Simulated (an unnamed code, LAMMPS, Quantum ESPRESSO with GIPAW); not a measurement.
# Si4Al6O17: which units give the 17O lines?

The model is an aluminosilicate glass of 27 atoms, Si4Al6O17, relaxed by DFT. Its 17O parameters were calculated by GIPAW (PBE, shifts against liquid water), field gradients by PAW.

Simulated spectrum: 17O fast MAS, 14.1 T (81.4 MHz), central transition to second order, lines broadened by 8 ppm; rigid lattice, with dipolar and J couplings and satellite transitions left out.

δ (ppm), intensity and a bar:
```
    104.0       0.00 
     98.2       0.00 
     92.4       0.00 
     86.6       0.00 
     80.8       0.00 
     75.1       0.01 
     69.3       0.02 #
     63.5       0.05 #
     57.7       0.11 ###
     52.0       0.32 ##########
     46.2       0.63 ###################
     40.4       0.82 #########################
     34.6       0.95 #############################
     28.8       0.98 ##############################
     23.5       1.00 ##############################
     23.1       1.00 ##############################
     17.3       0.93 ############################
     11.5       0.80 ########################
      5.7       0.57 #################
      0.0       0.40 ############
     -5.8       0.33 ##########
    -11.6       0.25 #######
    -17.4       0.13 ####
    -23.2       0.07 ##
    -28.9       0.04 #
    -34.7       0.03 #
    -40.5       0.02 #
    -46.3       0.01 
    -52.0       0.01 
    -57.8       0.00 
    -63.6       0.00 
    -69.4       0.00 
    -75.2       0.00 
    -80.9       0.00 
    -86.7       0.00 
    -92.5       0.00 
    -97.8       0.00
```

Well-separated maxima, weaker and overlapping ones left out (ppm: height): 23.5: 1.00.

```csv
line,δ_iso (ppm),span on the shift scale (ppm),|C_Q| (MHz),η_Q
1,69.8,61.2,5.59,0.46
2,58.7,60.0,5.47,0.42
3,58.7,58.3,7.23,0.23
4,56.2,56.7,3.08,0.47
5,52.2,27.9,4.83,0.86
6,51.5,49.9,4.32,0.54
7,49.8,37.1,3.68,0.08
8,48.9,45.2,3.52,0.49
9,47.6,66.8,6.50,0.03
10,46.1,54.5,4.74,0.13
11,45.9,64.9,4.21,0.98
12,38.5,51.8,4.77,0.49
13,37.2,43.2,3.80,0.65
14,34.9,64.9,5.98,0.30
15,33.7,47.4,5.50,0.29
16,32.4,65.3,5.16,0.26
17,17.4,59.8,2.69,0.26
```

**Question.** What surrounds the O atoms behind each line?

In the model: O on 3 (AlSiSi): line 1; bridging Si-O-Si: lines 2, 3, 9; O on 3 (AlAlAl): lines 4, 8, 13; O on 3 (AlAlSi): lines 5, 11; bridging Al-O-Si: lines 6, 10, 12, 14, 15, 16; bridging Al-O-Al: lines 7, 17. Some classes lie closer than the error of the calculation, or overlap, so these parameters alone don't settle every line.

```csv
atom,surroundings,mean bond (Å),bridge angle (°),δ_iso (ppm)
O14,O on 3 (AlSiSi),1.797,-,69.8
O12,bridging Si-O-Si,1.632,136,58.7
O20,bridging Si-O-Si,1.641,155,58.7
O16,O on 3 (AlAlAl),1.808,-,56.2
O26,O on 3 (AlAlSi),1.820,-,52.2
O21,bridging Al-O-Si,1.700,115,51.5
O25,bridging Al-O-Al,1.709,137,49.8
O19,O on 3 (AlAlAl),1.824,-,48.9
O24,bridging Si-O-Si,1.624,160,47.6
O27,bridging Al-O-Si,1.651,172,46.1
O23,O on 3 (AlAlSi),1.800,-,45.9
O15,bridging Al-O-Si,1.666,136,38.5
O13,O on 3 (AlAlAl),1.850,-,37.2
O11,bridging Al-O-Si,1.703,166,34.9
O18,bridging Al-O-Si,1.668,144,33.7
O22,bridging Al-O-Si,1.639,170,32.4
O17,bridging Al-O-Al,1.684,154,17.4
```

Al-O-Si bridges have a mean P_Q of 5.2 MHz and Si-O-Si bridges 6.5 MHz, the drop that parts them in ¹⁷O MQMAS. The shares of structural units belong to this one small cell, cooled at 50 K/ps, and are not those of a real glass. In tests on four oxide crystals this set-up gave field gradients 4 to 9 % above those of a second PAW code at oxygen, and 6 % below at Al in corundum. The k mesh (2×2×2, shifted) is coarse and was not converged for this cell. The reference line of 17O has a scatter of 5.0 ppm.

Wall times in the study that this comes from, which may hold more runs than are used here (PBE, Al6Si4O17, 27 atoms, k-mesh 2×2×2), on shared hosts:

| program | run | cutoff | hardware | wall time |
| --- | --- | --- | --- | --- |
| unnamed code | SCF and fields at the nuclei | 420 eV | 4 threads of Arm Neoverse V1 | 7.3 s |

Each time is that of one step. Some steps read the files of earlier runs, which need not all be listed here.

[Logs are printed without paths, hosts, clocks, repeated set-up lines and the standing remarks that a program may print on its own settings, such as how far it seeks lower states.]

[Hosts, paths, dates, database ids (printed as entryN), source tags and the programs' standing remarks are cut or masked in the printed files.]

[Where a shifted k mesh is named, it is that of the shielding runs; field gradients and relaxations by the unnamed code can have run on the unshifted mesh.]

[This study's Quantum ESPRESSO runs used a patched development version (8.0dev).]
